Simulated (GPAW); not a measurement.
## A GW chain in GPAW: GaN (honeycomb monolayer)

How does a plane-wave GW calculation on GaN (honeycomb monolayer) run from the first input to the gap?

Calculated with GPAW 26.7.0; PBE and many-body steps on it, plane waves.

## 1. The starting structure

The cell holds 2 atoms: 1 Ga and 1 N. Cell: a = 2.965 Å, b = 2.965 Å, c = 11.400 Å, α = 90.0°, β = 90.0°, γ = 120.0°. Vacuum lies along c.

The start is a generated structure, not a measured one.

## 2. Relaxation

This step: GPAW 26.7.0; DFT, PBE, plane waves, PAW.

A relaxation at this level of theory: leftover forces would pass straight into the levels.

Contents of run.py:

```python
import json
import numpy as np
from gpaw.mpi import world
from ase import Atoms
from ase.constraints import FixSymmetry
from ase.filters import FrechetCellFilter
from ase.optimize import BFGS
from gpaw import GPAW, PW, FermiDirac

atoms = Atoms(['Ga', 'N'],
    cell=[[2.9648888402, 0.0000000000, 0.0000000000],
      [-1.4824444201, 2.5676690550, 0.0000000000],
      [0.0000000000, 0.0000000000, 11.4000000000]],
    scaled_positions=[[0.3333333333, 0.6666666667, 0.4824561404],
      [0.6666666667, 0.3333333333, 0.5175438596]],
    pbc=(True, True, False))
atoms.set_constraint(FixSymmetry(atoms))
atoms.calc = GPAW(mode=PW(700),
    xc='PBE',
    kpts={'size': (9, 9, 1), 'gamma': True},
    occupations=FermiDirac(0.02),
    convergence={'density': 1e-5},
    txt='relax.txt')
steps = []
opt = BFGS(FrechetCellFilter(atoms, mask=[1, 1, 0, 0, 0, 1]), logfile='bfgs.log')
opt.attach(lambda: steps.append([atoms.get_potential_energy(), atoms.cell[:], atoms.positions.copy(), atoms.get_forces()]))
converged = opt.run(fmax=0.03, steps=50)
res = {'converged': bool(converged), 'steps': steps, 'cell': atoms.cell[:], 'frac': atoms.get_scaled_positions()}

if world.rank == 0:
    with open('result.json', 'w') as f:
        json.dump(res, f, default=lambda x: x.tolist())
```

Run with:

```bash
mpirun -n 4 gpaw python run.py
```

Numbers of over 12 decimals in the logs are rounded to 6 here.

The program printed:

```text
Step     Time          Energy          fmax
BFGS:    0        -9.942736        6.402139
BFGS:    1       -10.767095        2.541808
BFGS:    2       -11.011838        1.045713
[...]
BFGS:    7       -11.235002        0.084018
BFGS:    8       -11.234513        0.001889
```

It took 29 s on 4 MPI ranks of Arm Neoverse V1, shared host; peak memory 0.89 GiB; 1.9 min of CPU time.

The steps of the relaxation:

```tsv
step	energy less that of the first step (eV)	largest force (eV/Å)
1	0.0000	0.5254
2	-0.8244	0.7169
3	-1.0691	1.0457
4	-1.1419	0.9784
5	-1.1920	0.7768
6	-1.2462	0.4471
7	-1.2854	0.1355
8	-1.2923	0.0033
9	-1.2918	0.0019
```

The atoms that moved most (Å):

```tsv
atom	dx	dy	dz	length
Ga1	0.000	0.000	0.200	0.200
N2	0.000	0.000	-0.200	0.200
```

Final coordinates:

```
Ga N
1.0
     3.26321    0.00000    0.00000
    -1.63160    2.82602    0.00000
     0.00000    0.00000   11.40000
Ga N
1 1
Direct
  0.33333 0.66667 0.50001
  0.66667 0.33333 0.49995
```

## 3. Ground state

The ground-state density comes first.

Contents of run.py:

```python
import json
import numpy as np
from gpaw.mpi import world
from ase import Atoms
from gpaw import GPAW, PW, FermiDirac

atoms = Atoms(['Ga', 'N'],
    cell=[[3.2632094483, 0.0000000000, 0.0000000000],
      [-1.6316047241, 2.8260222801, 0.0000000000],
      [0.0000000000, 0.0000000000, 11.4000000000]],
    scaled_positions=[[0.3333333333, 0.6666666667, 0.5000000000],
      [0.6666666667, 0.3333333333, 0.4999534460]],
    pbc=(True, True, False))
calc = GPAW(mode=PW(600),
    xc='PBE',
    kpts={'size': (12, 12, 1), 'gamma': True},
    occupations=FermiDirac(0.001),
    nbands=-7,
    convergence={'density': 1e-6, 'bands': -3},
    maxiter=100,
    txt='gs.txt')
atoms.calc = calc
res = {'energy': atoms.get_potential_energy()}
kpts = calc.get_ibz_k_points()
res['kpts'] = kpts
res['eigenvalues'] = [calc.get_eigenvalues(kpt=k) for k in range(len(kpts))]
res['n_electrons'] = calc.get_number_of_electrons()
calc.write('gs.gpw')

if world.rank == 0:
    with open('result.json', 'w') as f:
        json.dump(res, f, default=lambda x: x.tolist())
```

Run with:

```bash
mpirun -n 4 gpaw python run.py
```

The program printed:

```text
__  _  _
 | _ |_)|_||  |
 |__||  | ||/\| - 26.7.0

Input parameters:
  mode=PW(ecut=600.0),
  convergence={'density': 1e-06, 'bands': -3},
  kpts=MonkhorstPack(size=(12, 12, 1), gamma=True),
  maxiter=100,
  nbands=-7,
  occupations=Occupations(name='fermi-dirac', width=0.001, fixmagmom=False),
  xc=XC(name='PBE')
  [... matrices ...]
Diagonalizing LCAO Hamiltonian
Converting LCAO to pw mode

        Ga N

Atoms  # Å, Bohr magnetons
|   | symbol |         x |        y |        z |    initial magnetic moments |
| 0 |     Ga | -0.000000 | 1.884015 | 5.700000 | ( 0.0000,  0.0000,  0.0000) |
| 1 |      N |  1.631605 | 0.942007 | 5.699469 | ( 0.0000,  0.0000,  0.0000) |

Unit cell  # Å
| periodic |         x |        y |         z |   lengths |     angles |
|      yes |  3.263209 | 0.000000 |  0.000000 |  3.263209 |  90.000000 |
|      yes | -1.631605 | 2.826022 |  0.000000 |  3.263209 |  90.000000 |
|       no |  0.000000 | 0.000000 | 11.400000 | 11.400000 | 120.000000 |

Number of symmetries: 6
Symmetry operations  # r_c * U_cc + t_c -> r_c
|   | kind |            matrix            |
| 0 |  σ   |  1, 1, 0,  0,-1, 0,  0, 0, 1 |
| 1 |  E   |  1, 0, 0,  0, 1, 0,  0, 0, 1 |
| 2 |  C3  |  0, 1, 0, -1,-1, 0,  0, 0, 1 |
| 3 |  σ   |  0,-1, 0, -1, 0, 0,  0, 0, 1 |
| 4 |  σ   | -1, 0, 0,  1, 1, 0,  0, 0, 1 |
| 5 |  C3  | -1,-1, 0,  1, 0, 0,  0, 0, 1 |

BZ-sampling:
  Number of BZ points: 144
  Number of IBZ points: 19

  Monkhorst-Pack size: [12, 12, 1]
  Monkhorst-Pack shift: [0.041667, 0.041667, 0.0]

K-points  # in reciprocal-cell coordinates
|     |                                coordinates |     weight |
|   0 | ( -0.00000000,  -0.00000000,   0.00000000) | 0.00694444 |
|   1 | (  0.08333333,  -0.00000000,   0.00000000) | 0.04166667 |
|   2 | (  0.16666667,  -0.08333333,   0.00000000) | 0.04166667 |
|   3 | (  0.16666667,  -0.00000000,   0.00000000) | 0.04166667 |
|   4 | (  0.25000000,  -0.08333333,   0.00000000) | 0.08333333 |
|   5 | (  0.25000000,  -0.00000000,   0.00000000) | 0.04166667 |
|   6 | (  0.33333333,  -0.16666667,   0.00000000) | 0.04166667 |
|   7 | (  0.33333333,  -0.08333333,   0.00000000) | 0.08333333 |
|   8 | (  0.33333333,  -0.00000000,   0.00000000) | 0.04166667 |
|   9 | (  0.33333333,   0.33333333,   0.00000000) | 0.01388889 |
| ... |                                            |            |
|  18 | (  0.50000000,   0.50000000,   0.00000000) | 0.02083333 |

Plane wave coefficients: 3549
Cutoff: 600.0 eV

Spin-components: 1 (collinear spins)
Bands:           11
Projectors:      10
Spin-degeneracy: 2
Datatype:        complex128

  Storage: CPU
  Wave functions: 11_867_856 bytes (2_966_964 per core)
  Projectors: 22_656_816 bytes (5_664_204 per core)
  [... matrices ...]
Parallelization:
  kpt:    4
  domain: 1
  band:   1

Density:
  Valence electrons: 8.0
  Components: 1
  Grid points: [20 20 70]
  Charge: 0.0  # |e|

Potential:
  Grid points: [20 20 70]

species:
  Ga:
    name:    Gallium
    Z:       31.0
    valence: 3
    core:    28
    charge:  0.0  # [|e|]
    compensation charges:
      type: gauss
      rc: 0.37  # [Å]
      lmax: 2
    cutoffs:
      filter: 2.06  # [Å]
      core: 4.17  # [Å]
    projectors
    | kind |    occ | energy [eV] | rcut [Å] |
    |   4s |  2.000 |      -8.945 |    1.164 |
    |   4p |  1.000 |      -2.580 |    1.164 |
    |    s |        |      18.266 |    1.164 |
    |    p |        |      24.631 |    1.164 |
    |    d |        |       0.000 |    1.164 |

    Using partial waves for Ga as LCAO basis

  N:
    name:    Nitrogen
    Z:       7.0
    valence: 5
    core:    2
    charge:  0.0  # [|e|]
    compensation charges:
      type: gauss
      rc: 0.18  # [Å]
      lmax: 2
    cutoffs:
      filter: 1.11  # [Å]
      core: 0.96  # [Å]
    projectors
    | kind |    occ | energy [eV] | rcut [Å] |
    |   2s |  2.000 |     -18.583 |    0.603 |
    |   2p |  3.000 |      -7.089 |    0.529 |
    |    s |        |       8.629 |    0.603 |
    |    p |        |      20.123 |    0.529 |
    |    d |        |       0.000 |    0.577 |

    Using partial waves for N as LCAO basis

Reference energy: -54366.393033  # eV

eigensolver:
  PPCG
  Converge bands: -3
  niter=2

density mixing:
  MSR1-Mixer
  Pratt-step length: 0.05
  Maximum mixing coefficient: 0.75
  Old densities: 10
  SVD Regularization: 0.005
  Good broyden scale: 1.0
  Trust region scale: 1.0
  Backstep threshold: 4.0
  History deletion threshold: 6.0
  Fourier metric: weight=20.0, sigma=0.015

occupation numbers:
  Fermi-Dirac:
    width: 0.0010  # eV

poisson solver:
  ecut: 4800.0  # eV

xc functional:
  name: PBE with 2 nearest neighbor stencil

Initialization done in: 0.809 s

convergence criteria:
- Maximum integral of absolute [dens]ity change: 1e-06 electrons / valence electron
- Maximum [total energy] change in last 3 cyles: 0.0005 eV / valence electron
- Maximum integral of absolute [eigenst]ate change: 4e-08 eV^2 / valence electron
maximum number of iterations: 100

SCF iterations
|iter     |     time |      energy | eigst |  dens |
|iter:   1|  |  -13.432994 | +0.77 |       |
|iter:   2|  |  -12.759808 | +0.56 | -0.51 |
|iter:   3|  |  -11.121692 | +0.25 | -0.57 |
|iter:   4|  |  -11.110645 | -1.14 | -1.22 |
|iter:   5|  |  -11.109068 | -1.83 | -1.44 |
|iter:   6|  |  -11.109000c| -3.21 | -2.57 |
|iter:   7|  |  -11.109023c| -4.37 | -2.93 |
|iter:   8|  |  -11.109023c| -5.67 | -3.78 |
|iter:   9|  |  -11.109023c| -6.97 | -4.42 |
|iter:  10|  |  -11.109023c| -7.88c| -5.11 |
|iter:  11|  |  -11.109023c| -8.37c| -5.58 |
|iter:  12|  |  -11.109023c| -9.13c| -6.16c|

Converged in 12 steps
SCF loop duration: 3.474 s (0.289 s/step)
Energy contributions relative to reference atoms: (reference = -54366.393033)
  [... matrices ...]
Energy contributions:
  Kinetic:          23.976420
  Coulomb:         -21.572378
  Zero:              0.057062
  External:          0.000000
  Xc:              -13.570127
  Entropy:          -0.000000
  Spinorbit:         0.000000
  ----------------------------
  Free energy:     -11.109023
  Extrapolated:    -11.109023

dipole moment: (-2.000268, 1.154828, 0.000120)  # |e|*Ang

Fermi level: -2.544
Eigenvalues  # (at kpt = [-0.000, -0.000, 0.000])
| band index |      eig [eV] | occ [0-2] |
|          0 |       -16.966 |     2.000 |
|          1 |        -5.225 |     2.000 |
|          2 |        -3.313 |     2.000 |
|          3 |        -3.313 |     2.000 |
|          4 |        -0.927 |     0.000 |
|          5 |         2.137 |     0.000 |
|          6 |         2.177 |     0.000 |
|          7 |         4.478 |     0.000 |
|          8 |         5.113 |     0.000 |
|          9 |         7.733 |     0.000 |
|         10 |         7.733 |     0.000 |

Gap: 1.888 eV
Transition (v -> c):
  (s=0, k=9, n=3, [0.33, 0.33, 0.00]) -> (s=0, k=0, n=4, [-0.00, -0.00, 0.00])
Direct/indirect transitions are different
Direct gap: 2.386 eV
Transition at: (s=0, k=0, n=3, [-0.00, -0.00, 0.00])
vacuum-level: 2.502  # V
# Writing to gs.gpw (mode='')
  [... matrices ...]
```

Run time: 6.1 s. Hardware: 4 MPI ranks; peak memory 0.72 GiB.

This step gave:

| Property | Result |
| --- | --- |
| total energy | -11.11 eV |
| gap | 1.888 eV |
| k of the valence top | 0.3333, 0.3333, 0 |
| k of the conduction bottom | 0, 0, 0 |
| least direct gap | 2.386 eV |

The gap is indirect, with the least direct gap 0.50 eV higher.

## 4. Empty states on the mesh, 12×12×1 mesh, 248 bands

The sums over transitions need many empty states on a uniform mesh; this step solves for them.

Contents of run.py:

```python
import json
import numpy as np
from gpaw.mpi import world
from gpaw import GPAW

calc = GPAW('gs.gpw').fixed_density(kpts={'size': (12, 12, 1), 'gamma': True},
    nbands=289,
    convergence={'bands': 248},
    txt='nscf.txt')
calc.write('full.gpw', mode='all')
res = {}
kpts = calc.get_ibz_k_points()
res['kpts'] = kpts
res['eigenvalues'] = [calc.get_eigenvalues(kpt=k) for k in range(len(kpts))]
res['n_electrons'] = calc.get_number_of_electrons()

if world.rank == 0:
    with open('result.json', 'w') as f:
        json.dump(res, f, default=lambda x: x.tolist())
```

Run with:

```bash
mpirun -n 4 gpaw python run.py
```

The program printed:

```text
Diagonalizing LCAO Hamiltonian
Converting LCAO to pw mode
convergence criteria:
- Maximum integral of absolute [eigenst]ate change: 4e-08 eV^2 / valence electron
maximum number of iterations: 100

SCF iterations
|iter     |     time |      energy | eigst |  dens |
|iter:   1|  |             | +5.17 |       |
|iter:   2|  |             | +3.99 |       |
|iter:   3|  |             | +2.88 |       |
[...]
|iter:  16|  |             | -7.05 |       |
|iter:  17|  |             | -7.34 |       |
|iter:  18|  |             | -7.65c|       |
SCF steps: 18
  __  _  _
 | _ |_)|_||  |
 |__||  | ||/\| - 26.7.0

Input parameters:
  mode=PW(ecut=600.0),
  convergence={'bands': 248},
  gpts=array([20, 20, 70]),
  kpts=MonkhorstPack(size=(12, 12, 1), gamma=True),
  maxiter=100,
  nbands=289,
  occupations=Occupations(name='fermi-dirac', width=0.001, fixmagmom=False),
  parallel={},
  xc=XC(name='PBE')
# Writing to full.gpw (mode='all')
  [... matrices ...]

timing:  # [seconds]
  Total: 0.117  # ━━━━━━━━━━━━━━━━━━━━━━━━━━━━━━━━━━━━━━━━━━━━━━━━━━━━━━━━━━━
```

Elapsed: 3.5 min, on 4 MPI ranks; peak memory 1.2 GiB.

This step gave:

| Quantity | Value |
| --- | --- |
| gap | 1.888 eV |
| k of the valence top | 0.3333, 0.3333, 0 |
| k of the conduction bottom | 0, 0, 0 |
| least direct gap | 2.386 eV |
| k points computed | 19 |
| lowest point of the top converged band, above the valence top | 98.4340 eV |

On this mesh the gap is 1.888 eV.

## 5. Screening and self-energy, 12×12×1 mesh, 110 bands, screening to 60 eV

Now the one-shot GW correction: screening in the RPA, then the self-energy of the levels asked for.

This step: G0W0 on PBE, plane waves, PAW.

Contents of run.py:

```python
import json
import numpy as np
from gpaw.mpi import world
from gpaw.response.g0w0 import G0W0

gw = G0W0('full.gpw',
    filename='gw',
    kpts=[0, 9],
    bands=(2, 6),
    ecut=60,
    nbands=110,
    truncation='2D',
    integrate_gamma='sphere',
    q0_correction=True,
    frequencies={'type': 'nonlinear', 'domega0': 0.15, 'omega2': 15.0},
    eta=0.1,
    nblocksmax=True)
gw.calculate()
res = {mode: {k: v for k, v in r.items() if k != 'sigma_eskwn'}
       for mode, r in gw.all_results.items()}

if world.rank == 0:
    with open('result.json', 'w') as f:
        json.dump(res, f, default=lambda x: x.tolist())
```

Run with:

```bash
mpirun -n 4 gpaw python run.py
```

The program printed:

```text
Using integrator: PointIntegrator
NonLinearFrequencyDescriptor(from 0.000 to 76.710 eV, 165 points)
Nonperiodic BCs:  [False False  True]
Using integrator: PointIntegrator
NonLinearFrequencyDescriptor(from 0.000 to 76.710 eV, 165 points)
Nonperiodic BCs:  [False False  True]
Applying analytical 2D correction to W:
    Evaluating Gamma point contribution to W on a 11x11x1 grid
  ___  _ _ _
 |   || | | |
 | | || | | |
 |__ ||_____|
 |___|

BZ k-points: Symmetries present (total): 6

  [... matrices ...]
144 k-points: 12 x 12 x 1 Monkhorst-Pack grid + [1/24,1/24,0.000000]
19 k-points in the irreducible part of the Brillouin zone
       k-points in crystal coordinates                weights
   0:    -0.00000000   -0.00000000    0.00000000          1/144
   1:     0.08333333   -0.00000000    0.00000000          6/144
   2:     0.16666667   -0.08333333    0.00000000          6/144
   3:     0.16666667   -0.00000000    0.00000000          6/144
   4:     0.25000000   -0.08333333    0.00000000         12/144
   5:     0.25000000   -0.00000000    0.00000000          6/144
   6:     0.33333333   -0.16666667    0.00000000          6/144
   7:     0.33333333   -0.08333333    0.00000000         12/144
   8:     0.33333333   -0.00000000    0.00000000          6/144
   9:     0.33333333    0.33333333    0.00000000          2/144
          ...
  18:     0.50000000    0.50000000    0.00000000          3/144

Distributing spins, k-points and bands (1 x 2 x 4) over 1 process
Number of blocks: 4

Quasi particle states:
k-points (IBZ indices): [0, 9]
Band range: (2, 6)
  [... matrices ...]
Computational parameters:
Plane wave cut-off: 60 eV
Number of bands: 110
Coulomb cutoff: 2D
Broadening: 0.1 eV

fxc modes: GW
Kernel: RPA
Using full-frequency real axis integration
Summing all q:

Calculating screened Coulomb potential
2D Coulomb truncation
NonLinearFrequencyDescriptor(from 0.000 to 76.710 eV, 165 points)
Removing empty qpoint cache files...

Calculating chi0 body with:
    Ground state adapter containing:
    Number of spins: 1
    Number of kpoints: 144
    Number of irreducible kpoints: 19
    Number of completely occupied states: 4
    Number of partially occupied states: 4
    Occupied states memory: 1.708984375 M / cpu

    Linear response parametrization:
    q_c: [-2.0816681711721685e-17, -2.0816681711721685e-17, 0.0]
    Number of frequency points: 165
    Planewave cutoff: 60.0
    Number of bands: 110
    Number of planewaves: 99
    Broadening (eta): 0.1
    comm.size: 4
    kncomm.size: 1
    blockcomm.size: 4

    Memory estimate of potentially large arrays:
        chi0_wGG: 6.168995 M / cpu
Integrating chi0 body.

Symmetries of q_c:
    Direct symmetries (Uq -> q): 6
    Indirect symmetries (TUq -> q): 6
In total 12 allowed symmetries.

  [... matrices ...]
19 groups of equivalent kpoints. 86.805556% reduction.

Integral kind: spectral function
Integrating chi0 head and wings.

Symmetries of q_c:
    Direct symmetries (Uq -> q): 6
    Indirect symmetries (TUq -> q): 6
In total 12 allowed symmetries.

  [... matrices ...]
19 groups of equivalent kpoints. 86.805556% reduction.

Integral kind: spectral function wings

Calculating chi0 body with:
    Ground state adapter containing:
    Number of spins: 1
    Number of kpoints: 144
    Number of irreducible kpoints: 19
    Number of completely occupied states: 4
    Number of partially occupied states: 4
[... the further q-points ...]

Results:
f:      Occupation numbers
eps:     KS-eigenvalues [eV]
vxc:     KS vxc [eV]
exx:     Exact exchange [eV]
sigma:   Self-energies [eV]
dsigma:  Self-energy derivatives
Z:       Renormalization factors
qp:      QP-energies [eV]

k-point 0 (0): (-0.000, -0.000, 0.000)                GW
band       f     eps     vxc     exx   sigma  dsigma       Z      qp
                                                                   GW
   2   1.000  -3.313 -18.797 -22.089   2.363  -0.318   0.759  -4.017
   3   1.000  -3.313 -18.797 -22.089   2.363  -0.318   0.759  -4.017
   4   0.000  -0.927 -12.648  -8.877  -2.149  -0.233   0.811   0.389
   5   0.000   2.137  -2.992  -1.442  -1.072  -0.106   0.904   2.570

k-point 1 (9): (0.333, 0.333, 0.000)                GW
band       f     eps     vxc     exx   sigma  dsigma       Z      qp
                                                                   GW
   2   1.000  -6.903 -15.059 -19.693   3.215  -0.419   0.704  -7.903
   3   1.000  -2.815 -16.389 -20.262   2.760  -0.349   0.741  -3.639
   4   0.000   2.135  -9.512  -5.143  -2.854  -0.262   0.792   3.336
   5   0.000   4.275 -15.553  -9.733  -3.428  -0.389   0.720   5.996
```

Elapsed: 2.9 min, on 4 MPI ranks; peak memory 2 GiB; 12 min of CPU time.

Numbers from this step:

```yaml
g0w0_gap_on_the_points_computed: 4.028 eV
least_direct_g0w0_gap_on_the_computed_points: 4.406 eV
z_at_the_valence_top: 0.7412
z_at_the_conduction_bottom: 0.8109
starting_gap_on_the_mesh: 1.888 eV
k_of_the_valence_top: 0.3333, 0.3333, 0
k_of_the_conduction_bottom: 0, 0, 0
```

The gap on the mesh goes from 1.89 eV to 4.03 eV, a correction of +2.14 eV.

Limits: finite bands, cutoff and mesh; no spin-orbit coupling. v1 is the top filled band, c1 the lowest empty one. The levels before and after the correction (eV, zero at the valence-band top of each column):

```tsv
	conduction bottom	valence top
Kohn-Sham	1.89	0.00
G0W0	4.03	0.00
```

```tsv
	level	energy (eV)
Kohn-Sham	Γ v2-v1	-0.498
Kohn-Sham	Γ c1	1.888
Kohn-Sham	Γ c2	4.952
Kohn-Sham	(0.333 0.333 0) v2	-4.089
Kohn-Sham	(0.333 0.333 0) v1	0.000
Kohn-Sham	(0.333 0.333 0) c1	4.950
Kohn-Sham	(0.333 0.333 0) c2	7.089
G0W0	Γ v2-v1	-0.378
G0W0	Γ c1	4.028
G0W0	Γ c2	6.209
G0W0	(0.333 0.333 0) v2	-4.264
G0W0	(0.333 0.333 0) v1	0.000
G0W0	(0.333 0.333 0) c1	6.975
G0W0	(0.333 0.333 0) c2	9.636
```

## 6. Where the time went

Times are wall times on 4 MPI ranks of Arm Neoverse V1, shared host, good to a factor of about two.

```tsv
step	time	share	memory (GiB)
relaxation	29 s	7 %	0.89
ground state	6.1 s	1 %	0.72
empty states on the mesh	3.5 min	50 %	1.2
screening and self-energy	2.9 min	42 %	2.0
```

## 7. Results

```json
{
 "PBE gap": "1.89 eV, indirect",
 "G0W0 gap on the mesh": "4.03 eV",
 "GW settings": "12×12×1 mesh, 110 bands, screening to 60 eV, full frequency, Hilbert transform",
 "known limits": "not at the basis limit; no spin-orbit coupling"
}
```

What this shows: G0W0 moves the gap on the mesh from 1.89 eV to 4.03 eV (+2.14 eV), with Z of 0.74 and 0.81 at the edges. Only 2 of the mesh's irreducible points were corrected, so a valley elsewhere could overtake. Bands and cutoff are finite, so the gap is not at the basis limit. The miss can reach some tenths of an eV and take either sign; the mesh is an error of its own. These stock PAW sets were not made for GW; the filled d or f shell of Ga lies in the frozen core, which bears on start and correction. In the G0W0 run levels were corrected at 2 k points alone, so a gap called «on the mesh» is the least over those, and an edge elsewhere would be missed. The many-body steps are scalar-relativistic: spin-orbit coupling is not in them.

[Paths, hosts, dates, memory and timing lines, banners, echoed tables and standing remarks are left out of the program output.]

[Logs are printed without paths, hosts, clocks, repeated set-up lines and the standing remarks that a program may print on its own settings, such as how far it seeks lower states.]

[Runs of the session that timed out or met a known fault of the program may be left out.]

[Hosts, paths, dates, database ids (printed as entryN), source tags and the programs' standing remarks are cut or masked in the printed files.]
